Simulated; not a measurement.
# What CaTiO3 (model cell, started as cubic perovskite with Ti in the octahedra) distorts into, part 2 of 2

Aim: this structure of CaTiO3 (model cell, started as cubic perovskite with Ti in the octahedra) is to be tested for unstable modes, and one is followed downhill.

DFT LDA, scalar-relativistic, plane waves, PAW; PAW set soft_1.

So far. Step 5 (Energy along the mode, all amplitudes (two of the runs …): The lowest of the steps tried is at 0.45 Å, 57.7 meV/atom below the parent; the bottom of the well need not coincide with a step. Step 7 (The new phase in its own primitive cell): The largest force component left is 0.34 meV/Å and the pressure is 0.000 GPa, within the tolerances set. The cell now holds 10.74 Å³/atom. The relaxed cell has a, b, c = 5.346, 7.491, 5.363 Å (conventional setting).

### Step 8. Modes of the new phase

A relaxed structure may still be a saddle point, so its zone-centre modes are computed. The response to a homogeneous field gives the Born charges and the dielectric tensor.

File input.yaml:

```yaml
crystal:
  lattice:
    - [-2.6731144195, 3.7452733794, 2.6817217378]
    - [2.6731144195, -3.7452733794, 2.6817217378]
    - [2.6731144195, 3.7452733794, -2.6817217378]
  atoms:
    - { symbol: Ca, position: [0.7635440797, 0.0135440797, 0.75] }
    - { symbol: Ca, position: [0.2364559203, 0.9864559203, 0.25] }
    - { symbol: Ti, position: [0.5, 0.5, 0.0] }
    - { symbol: Ti, position: [0.0, 0.5, 0.5] }
    - { symbol: O, position: [0.6611606456, 0.4111606456, 0.25] }
    - { symbol: O, position: [0.3388393544, 0.5888393544, 0.75] }
    - { symbol: O, position: [0.7986549645, 0.0, 0.2986549645] }
    - { symbol: O, position: [0.2013450355, 0.0, 0.7013450355] }
    - { symbol: O, position: [0.2013450355, 0.5, 0.2013450355] }
    - { symbol: O, position: [0.7986549645, 0.5, 0.7986549645] }
kpoints:
  mp_grid: { grid: [8, 8, 8] }
hamiltonian:
  xc: lda
  pseudopotentials: { kind: paw, paw: { folder: soft_1 }, xc_functional: pbe }
scf:
  occupations: { method: fixed }
output:
  eigenvalues: true
phonons:
  method: dfpt
  dielectric: true
  rigid_motions: translations
```

Started as:

```console
dft run input.yaml --threads 4 --pin off --max-ram 16384MiB --backend cpu --events-out ev --progress --plain --runs-dir out
```

Wall time 4.1 min (4 threads of AMD EPYC 9R45, shared host); peak memory 5.8 GiB; 16 min of CPU time.

This step gave:

```
sum-rule residual before enforcement                    : 4.88e-5 eV/Å²
miss of the charge sum rule                             : 0.004402 e
estimated error of the dielectric tensor                : 0.02027
estimated error of the Born charges                     : 0.02448 e
point group                                             : mmm
highest optical mode at the zone centre (no LO-TO term) : 839.9 cm⁻¹
lowest optical zone-centre mode                         : 59.3 cm⁻¹
mean high-frequency dielectric constant                 : 6.294
largest Born charge (third of the trace)                : 7.027 e
mean static dielectric constant                         : 317.4
top of the zone-centre spectrum with the field          : 839.9 cm⁻¹
```

Without the LO-TO term. Patterns of degenerate modes are one choice out of their space. Modes at Γ, with each element's share of the kinetic energy:

| mode | frequency (cm⁻¹) | symmetry | Ca % | Ti % | O % |
| --- | --- | --- | --- | --- | --- |
| 1 | 0.0 | acoustic | 29 | 35 | 35 |
| 2 | 0.0 | acoustic | 29 | 35 | 35 |
| 3 | 0.0 | acoustic | 29 | 35 | 35 |
| 4 | 59.3 | B3u | 26 | 6 | 69 |
| 5 | 85.8 | B2u | 1 | 47 | 52 |
| 6 | 91.1 | B2g | 28 | 0 | 72 |
| 7 | 115.3 | B1g | 0 | 0 | 100 |
| 8 | 153.7 | B1u | 2 | 61 | 37 |
| 9 | 182.0 | B3u | 18 | 52 | 30 |
| 10 | 205.2 | B2g | 71 | 0 | 29 |
| 11 | 209.0 | B2u | 68 | 22 | 10 |
| 12 | 209.3 | B3g | 100 | 0 | 0 |
| 13 | 235.0 | Ag | 86 | 0 | 14 |
| 14 | 252.2 | B3u | 26 | 7 | 67 |
| 15 | 259.8 | B1u | 64 | 8 | 29 |
| 16 | 266.2 | Au | 0 | 1 | 99 |
| 17 | 315.3 | Ag | 14 | 0 | 86 |
| 18 | 354.7 | B1u | 5 | 7 | 88 |
| 19 | 429.8 | B2g | 2 | 0 | 98 |
| 20 | 432.5 | Au | 0 | 99 | 1 |
| 21 | 439.7 | B1u | 0 | 89 | 11 |
| 22 | 448.5 | B2u | 1 | 96 | 3 |
| 23 | 455.9 | B3g | 0 | 0 | 100 |
| 24 | 477.4 | Ag | 0 | 0 | 100 |
| 25 | 527.2 | B2u | 0 | 0 | 100 |
| 26 | 530.7 | B3u | 0 | 0 | 100 |
| 27 | 534.8 | B1g | 0 | 0 | 100 |
| 28 | 536.6 | B3g | 0 | 0 | 100 |
| 29 | 578.7 | B1u | 0 | 0 | 100 |
| 30 | 839.9 | B3g | 0 | 0 | 100 |

Displacements in mode 4 (59.3 cm⁻¹), the largest set to 1:
```
Ca1 -0.43  0.00  0.00
Ca2 -0.43  0.00  0.00
Ti3 -0.19  0.00  0.00
Ti4 -0.19  0.00  0.00
O5   1.00  0.00  0.00
O6   1.00  0.00  0.00
O7   0.32  0.00  0.14
O8   0.32  0.00  0.14
O9   0.32  0.00 -0.14
O10  0.32  0.00 -0.14
```

Displacements in mode 18 (354.7 cm⁻¹), the largest set to 1:
```
Ca1  0.00  0.00 -0.19
Ca2  0.00  0.00 -0.19
Ti3  0.00 -0.19  0.06
Ti4  0.00  0.19  0.06
O5   0.00  0.00  1.00
O6   0.00  0.00  1.00
O7   0.45  0.00 -0.35
O8   0.45  0.00 -0.35
O9  -0.45  0.00 -0.35
O10 -0.45  0.00 -0.35
```

Optical modes at the zone centre, without and with the macroscopic field of the longitudinal modes; each column is sorted by frequency, so a row need not hold one and the same mode. Modes with and without the field, by row:

| rank among optical modes | no field (cm⁻¹) | q along (1, 0, 0) (cm⁻¹) | q along (0, 1, 0) (cm⁻¹) | q along (0, 0, 1) (cm⁻¹) |
| --- | --- | --- | --- | --- |
| 1 | 59.3 | 85.8 | 59.3 | 59.3 |
| 2 | 85.8 | 91.1 | 91.1 | 85.8 |
| 3 | 91.1 | 115.3 | 115.3 | 91.1 |
| 4 | 115.3 | 146.3 | 153.7 | 115.3 |
| 5 | 153.7 | 153.7 | 182 | 182 |
| 6 | 182 | 205.2 | 205.2 | 205.2 |
| 7 | 205.2 | 209 | 207.1 | 209 |
| 8 | 209 | 209.3 | 209.3 | 209.3 |
| 9 | 209.3 | 235 | 235 | 235 |
| 10 | 235 | 250.6 | 252.2 | 243.7 |
| 11 | 252.2 | 259.8 | 259.8 | 252.2 |
| 12 | 259.8 | 266.2 | 266.2 | 266.2 |
| 13 | 266.2 | 315.3 | 315.3 | 315.3 |
| 14 | 315.3 | 354.7 | 354.7 | 349.7 |
| 15 | 354.7 | 429.8 | 412.3 | 418.3 |
| 16 | 429.8 | 432.5 | 429.8 | 429.8 |
| 17 | 432.5 | 439.7 | 432.5 | 432.5 |
| 18 | 439.7 | 440.5 | 439.7 | 448.5 |
| 19 | 448.5 | 448.5 | 455.9 | 455.9 |
| 20 | 455.9 | 455.9 | 477.4 | 477.4 |
| 21 | 477.4 | 477.4 | 478.9 | 513.6 |
| 22 | 527.2 | 527.2 | 530.7 | 527.2 |
| 23 | 530.7 | 534.8 | 534.8 | 530.7 |
| 24 | 534.8 | 536.6 | 536.6 | 534.8 |
| 25 | 536.6 | 578.7 | 578.7 | 536.6 |
| 26 | 578.7 | 790.1 | 778 | 806.6 |
| 27 | 839.9 | 839.9 | 839.9 | 839.9 |

Born charge (rows field, columns displacement) (e), principal values of the symmetric part by kind of site:

| atom | atoms with these values | low | middle | high | mean |
| --- | --- | --- | --- | --- | --- |
| Ca1 | 2 | 2.37 | 2.47 | 2.55 | 2.46 |
| Ti3 | 2 | 6.92 | 6.93 | 7.23 | 7.03 |
| O5 | 2 | -5.49 | -2.18 | -1.83 | -3.17 |
| O7 | 4 | -5.49 | -2.01 | -1.98 | -3.16 |

In full for Ti3:

```
 6.93  0.00  0.00
 0.00  7.09 -0.71
 0.00  1.02  7.05
```

High-frequency dielectric tensor:

```
6.27 0.00 0.00
0.00 6.34 0.00
0.00 0.00 6.27
```

Static dielectric tensor (ions relaxed, fixed cell):

```
489.6   0.0   0.0
  0.0 357.3   0.0
  0.0   0.0 105.3
```

Transverse modes. Infrared lines, with heights relative to the strongest:

| position (cm⁻¹) | lines merged | relative intensity |
| --- | --- | --- |
| 59 | 1 | 62 |
| 86 | 1 | 100 |
| 91 | 1 | 0.0 |
| 115 | 1 | 0.0 |
| 154 | 1 | 83 |
| 182 | 1 | 36 |
| 205 | 1 | 0.0 |
| 209 | 2 | 1.9 |
| 235 | 1 | 0.0 |
| 252 | 1 | 1.6 |
| 260 | 1 | 16 |
| 266 | 1 | 0.0 |
| 315 | 1 | 0.0 |
| 355 | 1 | 2.4 |
| 430 | 1 | 0.0 |
| 432 | 1 | 0.0 |
| 440 | 1 | 6.8 |
| 448 | 1 | 5.9 |
| 456 | 1 | 0.0 |
| 477 | 1 | 0.0 |
| 527 | 1 | 21 |
| 531 | 1 | 28 |
| 535 | 1 | 0.0 |
| 537 | 1 | 0.0 |
| 579 | 1 | 21 |
| 840 | 1 | 0.0 |

Before it was imposed, the acoustic sum rule was missed by 4.9e-5 eV/Å² and the charge sum rule by 0.0044 e. Small misses are needed for a sound result but don't prove that mesh and cutoff are converged. The lowest optical mode is real, 59.3 cm⁻¹.

### Step 9. Outcome

- unstable mode of the parent: q = (-0.5, -0.5, -0.5), 221i cm⁻¹
- depth at the lowest point sampled: 57.7 meV/atom
- largest atomic shift at that point: 0.45 Å
- space group reached (within 0.01 Å): Imma
- energy gained over the parent (first relaxation, on the mesh of the frozen mode): 68.3 meV/atom
- volume per atom, phase reached: 10.7 Å³
- gap on the k-mesh, phase reached: 2.28 eV
- lowest optical zone-centre mode, phase reached: 59.3 cm⁻¹
- highest optical mode at the zone centre (no LO-TO term), phase reached: 840 cm⁻¹

Along this mode the structure falls into Imma, 68.3 meV/atom below the parent. At the parent's cell the well is 57.66 meV/atom deep on the steps tried, with its lowest point at a shift of 0.45 Å. Relaxing atoms and cell changes the gain by +10.59 meV/atom against the lowest step (energies at zero smearing). The new phase has no imaginary mode at the zone centre of its cell; other wavevectors were not checked. Of the 4 patterns followed to their end from this parent, this one reaches the lowest energy. Each path keeps the symmetry of its pattern, so a lower phase may lie along a pattern not tried. The PAW files were made for PBE and serve the other functionals too. The starting cell was built on a prototype and not taken from a measurement, so the phase need not exist.

[Logs are printed without paths, hosts, clocks, repeated set-up lines and the standing remarks that a program may print on its own settings, such as how far it seeks lower states.]

[Hosts, paths, dates, database ids (printed as entryN), source tags and the programs' standing remarks are cut or masked in the printed files.]
